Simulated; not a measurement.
# Gap series from Pd(100) / 4.0 Å vacuum / Pd(100)

Wanted: the decay constant and apparent barrier from a series of gaps about Pd(100) / 4.0 Å vacuum / Pd(100).

Main program and level: unnamed code; plane-wave DFT, PBE, PAW files; density and current solved under bias between two reservoirs (Landauer), atoms on ideal sites; PAW set soft_1.

**1. Set-up**

The cell holds 26 atoms: 26 Pd. Cell: a = 2.751 Å, b = 2.751 Å, c = 64.678 Å, α = 90.0°, β = 90.0°, γ = 90.0°. It derives from Pd. Regions: left lead, 13 atoms (13 Pd); right lead, 13 atoms (13 Pd). Vacuum lies along c.

**2. Gap of 4.0 Å**

The density is solved on a 7×7 mesh with one point along the slab's normal, since vacuum closes the cell; the transmission takes a finer 16×16 mesh, because tunnelling weighs small parts of the zone. The current is taken at 300 K, and the energy step of 0.036 eV resolves that Fermi function; the density is filled with the wider smearing of 0.1 eV, which the coarser mesh needs. The outer part of each lead acts as a reservoir.

Contents of input.yaml:

```yaml
crystal:
  lattice:
    - [2.7505039575, 0.0, 0.0]
    - [0.0, 2.7505039575, 0.0]
    - [0.0, 0.0, 64.6776]
  atoms:
    - { symbol: Pd, position: [0.0, 0.0, 0.1082291241] }
    - { symbol: Pd, position: [0.5, 0.5, 0.1382998132] }
    - { symbol: Pd, position: [0.0, 0.0, 0.1683705023] }
    - { symbol: Pd, position: [0.5, 0.5, 0.1984411914] }
    - { symbol: Pd, position: [0.0, 0.0, 0.2285118805] }
    - { symbol: Pd, position: [0.5, 0.5, 0.2585825695] }
    - { symbol: Pd, position: [0.0, 0.0, 0.2886532586] }
    - { symbol: Pd, position: [0.5, 0.5, 0.3187239477] }
    - { symbol: Pd, position: [0.0, 0.0, 0.3487946368] }
    - { symbol: Pd, position: [0.5, 0.5, 0.3788653259] }
    - { symbol: Pd, position: [0.0, 0.0, 0.4089360149] }
    - { symbol: Pd, position: [0.5, 0.5, 0.439006704] }
    - { symbol: Pd, position: [0.0, 0.0, 0.4690773931] }
    - { symbol: Pd, position: [0.0, 0.0, 0.5309226069] }
    - { symbol: Pd, position: [0.5, 0.5, 0.560993296] }
    - { symbol: Pd, position: [0.0, 0.0, 0.5910639851] }
    - { symbol: Pd, position: [0.5, 0.5, 0.6211346741] }
    - { symbol: Pd, position: [0.0, 0.0, 0.6512053632] }
    - { symbol: Pd, position: [0.5, 0.5, 0.6812760523] }
    - { symbol: Pd, position: [0.0, 0.0, 0.7113467414] }
    - { symbol: Pd, position: [0.5, 0.5, 0.7414174305] }
    - { symbol: Pd, position: [0.0, 0.0, 0.7714881195] }
    - { symbol: Pd, position: [0.5, 0.5, 0.8015588086] }
    - { symbol: Pd, position: [0.0, 0.0, 0.8316294977] }
    - { symbol: Pd, position: [0.5, 0.5, 0.8617001868] }
    - { symbol: Pd, position: [0.0, 0.0, 0.8917708759] }
kpoints:
  mp_grid: { grid: [7, 7, 1] }
hamiltonian:
  xc: pbe
  pseudopotentials: { kind: paw, paw: { folder: soft_1 } }
scf:
  occupations: { method: fermi_dirac, width: 0.1 }
  max_iter: 80
output:
  current_voltage:
    leads: [[5, 7], [18, 20]]
    bias: [0.4, 0.8]
    kmesh: [16, 16]
    de: 0.036
    electrode_ends: [12, 13]
  write_potential: true
  write_density: true
  volumetric_format: npy
  elf: true
```

The run is started by

```bash
$ dft run input.yaml --threads 4 --pin off --max-ram 15360MiB --backend cpu --events-out ev --progress --plain --runs-dir out
```

Numbers of over 12 decimals in the logs are rounded to 6 here.

The log of the run:

```text
Engine: dft, x86_64-unknown-linux-gnu
Pseudopotentials: kind: paw
Pseudopotential: Pd, paw, valence charge 18, recommended cutoff 420 eV (normal), soft_1/Pd.paw
Functional definition: PBE
  parameter kappa = 0.804
  parameter beta = 0.066725
  exchange = pbe_x(kappa = kappa, mu = beta*pi^2/3)
  correlation = pbe_c(beta = beta)
Crystal: 26 atoms, lattice volume = 489.304 Å³
Basis set: ecut = 420 eV, 9757 PW (Γ)
Bands: 281, of which v1, the nominal top of the filled ones, is band 234 counted from 1 (233 counted from 0)
Symmetry: 16 space group operations
Space group: P4/mmm (ITA 123), of the structure as read, at distance tolerance 7.9e-5 Å
k-points: 10 of 49
Non-local potential: Pd, projectors of the file, l = 0: 2, l = 1: 2, l = 2: 2, l = 3: 1
PAW form: soft (Blöchl's): semilocal exchange-correlation on the pseudo side does not see the compensation charge
PAW one-centre angular grid: Pd, 590 points (default); XC on 64 Gauss nodes
Initial density: superposition of atomic densities (neutral atoms: chi_scale 0, normalization atom)
Initial wavefunctions: pseudopotential atomic-orbital guess
Functional: x = pbe(κ = 0.804, μ = 0.219515), c = pbe(β = 0.066725)
SCF iter   1: F=—  HF=-181317.624156 eV  |F-HF|=—  |Δ(HF+E_count)|=         —  Δρ=1.38e-1  dr2=1.54e2  ethr=3.10e-3  ⟨swp⟩=5.3  Hψ=10803  notcnv=0  defer=150
preconditioner: auto → LDOS  [metal: Δε(μ)=0.007 eV  Ē_g=7.612 eV  σ=0.100 eV  W_gap=0.02  n_scr=170 (ndim 8)  ℏωp=27.1 eV  f_vac=0.203  D(μ)=50.88/eV (n_scr^D=624)  β→1.0]
SCF iter   2: F=—  HF=-181335.591545 eV  |F-HF|=—  |Δ(HF+E_count)|=    1.80e1  Δρ=1.86e-1  dr2=1.55e2  ethr=3.10e-3  ⟨swp⟩=3.3  Hψ=7367  notcnv=0  defer=211
SCF iter   3: F=—  HF=-181294.655997 eV  |F-HF|=—  |Δ(HF+E_count)|=    4.09e1  Δρ=3.25e-2  dr2=6.41e0  ethr=3.10e-3  ⟨swp⟩=2.2  Hψ=5792  notcnv=0  defer=285
SCF iter   4: F=—  HF=-181293.705721 eV  |F-HF|=—  |Δ(HF+E_count)|=   9.50e-1  Δρ=5.98e-3  dr2=7.86e-1  ethr=1.37e-3  ⟨swp⟩=2.5  Hψ=4254  notcnv=0  defer=270
SCF iter   5: F=—  HF=-181293.609199 eV  |F-HF|=—  |Δ(HF+E_count)|=   9.65e-2  Δρ=2.11e-3  dr2=1.36e-1  ethr=1.68e-4  ⟨swp⟩=2.3  Hψ=3979  notcnv=0  defer=270
SCF iter   6: F=—  HF=-181293.610244 eV  |F-HF|=—  |Δ(HF+E_count)|=   1.04e-3  Δρ=1.29e-3  dr2=3.00e-2  ethr=2.90e-5  ⟨swp⟩=2.0  Hψ=3703  notcnv=0  defer=270
SCF iter   7: F=—  HF=-181293.608275 eV  |F-HF|=—  |Δ(HF+E_count)|=   1.97e-3  Δρ=5.17e-4  dr2=1.19e-2  ethr=6.42e-6  ⟨swp⟩=2.0  Hψ=3665  notcnv=0  defer=270
SCF iter   8: F=—  HF=-181293.608036 eV  |F-HF|=—  |Δ(HF+E_count)|=   2.39e-4  Δρ=3.27e-4  dr2=2.70e-3  ethr=2.55e-6  ⟨swp⟩=1.8  Hψ=2805  notcnv=0  defer=270
SCF iter   9: F=—  HF=-181293.608041 eV  |F-HF|=—  |Δ(HF+E_count)|=   5.11e-6  Δρ=1.51e-4  dr2=1.05e-3  ethr=5.77e-7  ⟨swp⟩=2.0  Hψ=3646  notcnv=0  defer=270
SCF iter  10: F=—  HF=-181293.608042 eV  |F-HF|=—  |Δ(HF+E_count)|=   1.24e-6  Δρ=4.64e-5  dr2=5.94e-5  ethr=2.24e-7  ⟨swp⟩=1.6  Hψ=2693  notcnv=0  defer=270
SCF iter  11: F=—  HF=-181293.607547 eV  |F-HF|=—  |Δ(HF+E_count)|=   4.96e-4  Δρ=2.60e-5  dr2=9.25e-6  ethr=1.27e-8  ⟨swp⟩=2.1  Hψ=3960  notcnv=0  defer=270
SCF iter  12: F=—  HF=-181293.607546 eV  |F-HF|=—  |Δ(HF+E_count)|=   5.80e-7  Δρ=1.09e-5  dr2=1.99e-6  ethr=1.98e-9  ⟨swp⟩=1.8  Hψ=3035  notcnv=0  defer=270
SCF iter  13: F=—  HF=-181293.607546 eV  |F-HF|=—  |Δ(HF+E_count)|=   2.37e-8  Δρ=5.38e-6  dr2=4.40e-7  ethr=4.26e-10  ⟨swp⟩=1.8  Hψ=3065  notcnv=0  defer=270
SCF iter  14: F=-181293.607546 eV  HF=-181293.607546 eV  |F-HF|=6.94e-8  |Δ(HF+E_count)|=   1.29e-8  Δρ=1.99e-6  dr2=7.36e-8  ethr=2.14e-11  ⟨swp⟩=12.0  Hψ=10579  notcnv=0
SCF 1 converged in 14 iterations: F = -181293.607546 eV  dr2 = 7.36e-8
  greatest PAW one-centre occupation: 0.999 electrons in one spin orbital (limit 2), on the Pd atom at site 25 (counted from 0), in its partial waves of l = 0
bias +0 V, iteration  1: dr2 3.14e-1 eV, mean Fermi level 14.3243 eV
bias +0 V, iteration  2: dr2 1.09e-2 eV, mean Fermi level 14.3225 eV
bias +0 V, iteration  3: dr2 6.69e-3 eV, mean Fermi level 14.3251 eV
bias +0 V, iteration  4: dr2 7.85e-4 eV, mean Fermi level 14.3239 eV
bias +0 V, iteration  5: dr2 2.18e-4 eV, mean Fermi level 14.3244 eV
bias +0 V, iteration  6: dr2 1.50e-5 eV, mean Fermi level 14.3244 eV
bias +0 V, iteration  7: dr2 3.92e-6 eV, mean Fermi level 14.3244 eV
bias +0 V, iteration  8: dr2 9.49e-7 eV, mean Fermi level 14.3244 eV
bias +0 V, iteration  9: dr2 1.31e-7 eV, mean Fermi level 14.3244 eV
bias +0 V, iteration 10: dr2 2.03e-8 eV, mean Fermi level 14.3244 eV
bias +0.4 V, iteration  1: dr2 1.60e3 eV, mean Fermi level 14.3710 eV
bias +0.4 V, iteration  2: dr2 4.09e2 eV, mean Fermi level 14.3266 eV
bias +0.4 V, iteration  3: dr2 7.30e0 eV, mean Fermi level 14.3309 eV
bias +0.4 V, iteration  4: dr2 1.05e0 eV, mean Fermi level 14.3244 eV
bias +0.4 V, iteration  5: dr2 7.02e-2 eV, mean Fermi level 14.3239 eV
bias +0.4 V, iteration  6: dr2 1.60e-2 eV, mean Fermi level 14.3239 eV
bias +0.4 V, iteration  7: dr2 2.57e-4 eV, mean Fermi level 14.3239 eV
bias +0.4 V, iteration  8: dr2 2.24e-4 eV, mean Fermi level 14.3242 eV
bias +0.4 V, iteration  9: dr2 1.33e-4 eV, mean Fermi level 14.3240 eV
bias +0.4 V, iteration 10: dr2 7.98e-5 eV, mean Fermi level 14.3240 eV
bias +0.4 V, iteration 11: dr2 2.55e-6 eV, mean Fermi level 14.3240 eV
bias +0.4 V, iteration 12: dr2 7.38e-7 eV, mean Fermi level 14.3240 eV
bias +0.4 V, iteration 13: dr2 1.66e-6 eV, mean Fermi level 14.3240 eV
bias +0.4 V, iteration 14: dr2 6.19e-7 eV, mean Fermi level 14.3240 eV
bias +0.4 V, iteration 15: dr2 7.24e-8 eV, mean Fermi level 14.3240 eV
bias +0.8 V, iteration  1: dr2 4.67e-1 eV, mean Fermi level 14.3272 eV
bias +0.8 V, iteration  2: dr2 1.32e0 eV, mean Fermi level 14.3267 eV
bias +0.8 V, iteration  3: dr2 1.42e0 eV, mean Fermi level 14.3256 eV
bias +0.8 V, iteration  4: dr2 1.72e-1 eV, mean Fermi level 14.3257 eV
bias +0.8 V, iteration  5: dr2 7.23e-3 eV, mean Fermi level 14.3264 eV
bias +0.8 V, iteration  6: dr2 2.08e-3 eV, mean Fermi level 14.3263 eV
bias +0.8 V, iteration  7: dr2 1.95e-3 eV, mean Fermi level 14.3264 eV
bias +0.8 V, iteration  8: dr2 1.45e-4 eV, mean Fermi level 14.3264 eV
bias +0.8 V, iteration  9: dr2 5.57e-5 eV, mean Fermi level 14.3264 eV
bias +0.8 V, iteration 10: dr2 6.07e-5 eV, mean Fermi level 14.3263 eV
bias +0.8 V, iteration 11: dr2 3.73e-5 eV, mean Fermi level 14.3263 eV
bias +0.8 V, iteration 12: dr2 2.16e-5 eV, mean Fermi level 14.3263 eV
bias +0.8 V, iteration 13: dr2 7.25e-6 eV, mean Fermi level 14.3264 eV
bias +0.8 V, iteration 14: dr2 3.80e-6 eV, mean Fermi level 14.3264 eV
bias +0.8 V, iteration 15: dr2 1.27e-6 eV, mean Fermi level 14.3264 eV
bias +0.8 V, iteration 16: dr2 1.11e-6 eV, mean Fermi level 14.3263 eV
bias +0.8 V, iteration 17: dr2 2.42e-7 eV, mean Fermi level 14.3263 eV
bias +0.8 V, iteration 18: dr2 3.04e-7 eV, mean Fermi level 14.3263 eV
bias +0.8 V, iteration 19: dr2 6.20e-8 eV, mean Fermi level 14.3263 eV
transmission: 180 of 1800 steps passed
transmission: 360 of 1800 steps passed
[...]
transmission: 1800 of 1800 steps passed
WARN: The output density's exchange-correlation potential varies sharply where the density is thin. Do not read a vacuum level from v_tot or v_xc, or from such a field of the output density. On a cell that repeats whose density bears no net charge and no dipole along the vacuum's axis use v_es (v_loc + v_h of the components); under efield.dipole_correction with no amplitude use v_es + v_field, which holds any externa [...]
SCF converged after 14 iterations
Free energy (F): -181293.607546 eV
Harris-Foulkes:  -181293.607546 eV  (|F-HF|=6.94e-8)
Internal energy: -181291.943396 eV  (E = F + TS)
E sigma→0 (E₀):  -181292.775471 eV
Entropy (-TS):   -1.664150 eV (-64.006 meV/atom)
Fermi energy:    14.320370 eV
--- Per-component energies (eV) ---
  E_band       = -6098.450329
  E_kinetic    = 11670.044406
  E_local      = -894705.632977  (includes V_loc(G=0)·N_el)
  E_nonlocal   = 9640.578161
  E_hartree    = 441473.019804
  E_xc         = -3600.767679
  E_vxc        = -4553.534061  (∫ρ·V_xc dr)
  E_paw        = -99084.647083  (= ΣΔE_a)
  E_vpaw       = -11096.076078  (= ΣTr[D̂ρ^β])
  E_aug_tail   = 0.006290  (compensation charges beyond the density's cutoff)
  E_ewald      = 353315.455683
  E_smearing   = -1.664150  (= −TS)
  E_closure    = 0.000000  (closes the sum)
  Σ components = -181293.607546   (vs F -181293.607546, Δ=0.00e0)
--- Band table (eV; the first three rows and the last of 10) ---
  k-point 0: bands = [... 230 lower, 13.9775, 13.9776, 14.0947, 14.0948, 14.1835, 14.1836, 14.2310, 14.2310, ... 43 higher]
  k-point 1: bands = [... 230 lower, 13.7587, 13.8250, 13.9165, 13.9168, 13.9906, 13.9925, 14.0811, 14.0844, ... 43 higher]
  k-point 2: bands = [... 230 lower, 13.9098, 13.9374, 14.0535, 14.0543, 14.1037, 14.1062, 14.1844, 14.1850, ... 43 higher]
  k-point 9: bands = [... 230 lower, 14.6581, 14.6585, 14.6706, 14.6707, 16.7552, 16.7674, 17.2985, 17.3325, ... 43 higher]
--- Current–voltage curve ---
  leads      : [5, 7] from 7.00 to 30.34 and [18, 20] from 34.34 to 57.68 Å, reservoirs outside 21.85 and 42.83
  electrodes : end at 30.34 and 34.34 Å
  density    : 316 bands, filled at a thermal energy of 1.000e-1 eV; current at 300 K
  bias (V)   current (A)   every other point   every other energy   edges, levels   drop (V)   electrons moved   misfit (meV)   iterations
        +0      0.0000e0            0.0000e0             0.0000e0        0.0000e0     +0.000            0.00e0           39.3   10
      +0.4     8.3236e-6           8.2809e-6            8.3296e-6       2.2929e-7     +0.371           7.04e-3           42.3   15
      +0.8     1.7011e-5           1.6389e-5            1.6988e-5       3.2733e-8     +0.737           1.30e-2           50.6   19
  At 0 V the conductance is 2.2848e-5 S, 3.0201e14 S/m².
```

The job ended after 20 min (4 threads of Intel Xeon Platinum 8259CL at 2.50GHz (Skylake/Cascade Lake), shared host; peak memory 4.8 GiB; 60 min of CPU time).

Reading the cycles: dr2 is the Hartree energy of the density residual (eV), the measure of convergence; HF is the Harris–Foulkes estimate of the energy, which meets the free energy F at convergence.

Numbers from this step:

```yaml
free_energy: -181293.6075 eV
energy_at_zero_smearing: -181292.7755 eV
fermi_energy: 14.32 eV
conductance_at_0_v: 3.02e14 S/m²
conductance_at_0_v_per_cell: 0.2949 G₀
current_at_0p4_v: 8.32e-6 A
voltage_drop_at_0p4_v: 0.3710 V
current_at_0p8_v: 1.70e-5 A
voltage_drop_at_0p8_v: 0.7370 V
cell_area: 7.565 Å²
i_v_at_the_lowest_positive_bias_per_cell: 0.2686 G₀
```

Cell area 7.565 Å². The current through one cell, I by bias:

```csv
bias (V),"current through one cell, I (μA)"
0.000,0
0.400,8.32
0.800,17.0
```

Curves for up to five of the biases; the window between the two Fermi levels is ±V/2. The transmission per spin, zone mean by energy, zero at the mean Fermi level; read off at these points:

```csv
energy (eV),0 V,0.4 V,0.8 V
-0.684,-,-,0.349
-0.648,-,-,0.346
-0.576,-,-,0.343
-0.540,-,-,0.323
-0.504,-,-,0.314
-0.432,-,0.383,0.313
-0.396,-,0.376,0.270
-0.360,-,0.416,0.276
-0.324,-,0.373,0.292
-0.252,0.473,0.331,0.277
-0.216,0.432,0.313,0.296
-0.180,0.426,0.321,0.303
-0.108,0.385,0.252,0.276
-0.072,0.341,0.274,0.279
-0.036,0.326,0.265,0.283
0.000,0.279,0.271,0.288
0.036,0.272,0.261,0.280
0.072,0.265,0.262,0.274
0.108,0.260,0.244,0.274
0.180,0.263,0.252,0.271
0.216,0.259,0.256,0.267
0.252,0.262,0.255,0.255
0.324,-,0.256,0.261
0.360,-,0.259,0.255
0.396,-,0.256,0.255
0.432,-,0.255,0.257
0.504,-,-,0.255
0.540,-,-,0.262
0.576,-,-,0.260
0.648,-,-,0.265
0.684,-,-,0.269
```

Open channels of the leads at 0 V, zone mean against energy, zero at the Fermi level:

```csv
energy (eV),channels left,channels right
-0.288,2.36,2.36
-0.252,2.42,2.42
-0.216,2.27,2.27
-0.180,2.30,2.30
-0.144,2.27,2.27
-0.108,2.06,2.06
-0.072,1.95,1.95
-0.036,1.60,1.60
0.000,1.44,1.44
0.036,1.21,1.21
0.072,1.04,1.04
0.108,1.04,1.04
0.144,0.957,0.957
0.180,1.02,1.02
0.216,0.863,0.863
0.252,0.785,0.785
0.288,0.676,0.676
```

The Hartree potential energy less that at 0 V, planar mean by z:

```csv
z (Å),0.4 V (eV),0.8 V (eV)
2,0.0750,0.151
4,0.147,0.294
6,0.199,0.398
8,0.199,0.400
10,0.198,0.399
12,0.195,0.393
14,0.191,0.386
16,0.188,0.379
18,0.185,0.372
20,0.182,0.366
22,0.184,0.366
24,0.186,0.369
26,0.187,0.371
28,0.183,0.352
30,0.180,0.342
32,0.0568,0.0944
34,-0.179,-0.352
36,-0.185,-0.369
38,-0.190,-0.376
40,-0.191,-0.380
42,-0.190,-0.377
44,-0.191,-0.380
46,-0.192,-0.382
48,-0.193,-0.384
50,-0.195,-0.388
52,-0.197,-0.392
54,-0.199,-0.395
56,-0.200,-0.397
58,-0.200,-0.397
60,-0.164,-0.327
62,-0.0937,-0.186
64,-0.0216,-0.0418
```

Valence density in the ca plane at fractional y = 0.000, with atoms of Pd within 0.2 Å of it. It is the smooth field of the valence electrons, not physical close to the nuclei.

Values in e/Å³, 5 rows by 16 columns, each cell a mean:
```
 2  0  1  9  1  0  2  8  1  0  2  8  0  0  0  0
 0  0  0  1  0  0  0  1  0  0  0  1  0  0  0  0
 0  0  0  0  0  0  0  0  0  0  0  0  0  0  0  0
 1  0  0  3  0  0  1  3  0  0  1  3  0  0  0  0
 2  0  2 12  1  0  2 12  1  0  3 11  0  0  0  0
```
Columns run along c (16.0 Å, from fractional 0.72 to 0.97 of the cell), rows up along a (2.8 Å). Atoms in or near the plane, at fractional coordinates: Pd at (0.77, 0.00), Pd at (0.83, 0.00), Pd at (0.89, 0.00).

ELF in the ca plane at fractional y = 0.000, with atoms of Pd within 0.2 Å of it. It is the smooth field of the valence electrons, not physical close to the nuclei.

Ten even steps from '0' (0.00) to '9' (0.45), each cell a mean:
```
96433348857953333697688433347966984210000000
75433446888744334478986443345888953210000000
54444444566444444446654444444566543210000000
44444444444444444444444444444444432110000000
44444444454444444444544444444445432110000000
64444445788544444468875444444688753210000000
96433348878853334588787433346977973210000000
97433359746963333696579433348855884210000000
```
Columns run along c (16.0 Å, from fractional 0.72 to 0.97 of the cell), rows up along a (2.8 Å). Atoms in or near the plane, at fractional coordinates: Pd at (0.77, 0.00), Pd at (0.83, 0.00), Pd at (0.89, 0.00).

Electrostatic potential energy in the ca plane at fractional y = 0.000, with atoms of Pd within 0.2 Å of it. With pseudopotentials it is smooth inside the atoms' cores, unlike the true potential.

Values in eV, 5 rows by 16 columns, each cell a mean:
```
 -1  17   3 -39   4  17  -2 -38   8  17  -7 -35  12  19  19  19
 13  16  14   0  14  16  13   0  15  16  11   1  17  19  19  19
 16  15  16  13  16  15  16  13  16  15  16  13  18  19  19  19
  9  16  11 -14  11  16   8 -14  13  16   6 -12  15  19  19  19
 -5  18   0 -45   1  18  -6 -44   6  18 -12 -41  10  19  19  19
```
Columns run along c (16.0 Å, from fractional 0.72 to 0.97 of the cell; values clipped at the 3rd and 97th percentile), rows up along a (2.8 Å). Atoms in or near the plane, at fractional coordinates: Pd at (0.77, 0.00), Pd at (0.83, 0.00), Pd at (0.89, 0.00).

I/V at 0.4 V is 0.2686 G0 per cell.

By hand: at 0.8 V the transmission averages 0.275 per spin between −V/2 and V/2, so I ≈ G0 T V = 7.748×10⁻⁵ S × 0.275 × 0.8 V = 1.7e-5 A, against 1.7e-5 A from the program's sum.

(Part 1 of 2 ends here.)

[Logs are printed without paths, hosts, clocks, repeated set-up lines and the standing remarks that a program may print on its own settings, such as how far it seeks lower states.]

[Hosts, paths, dates, database ids (printed as entryN), source tags and the programs' standing remarks are cut or masked in the printed files.]
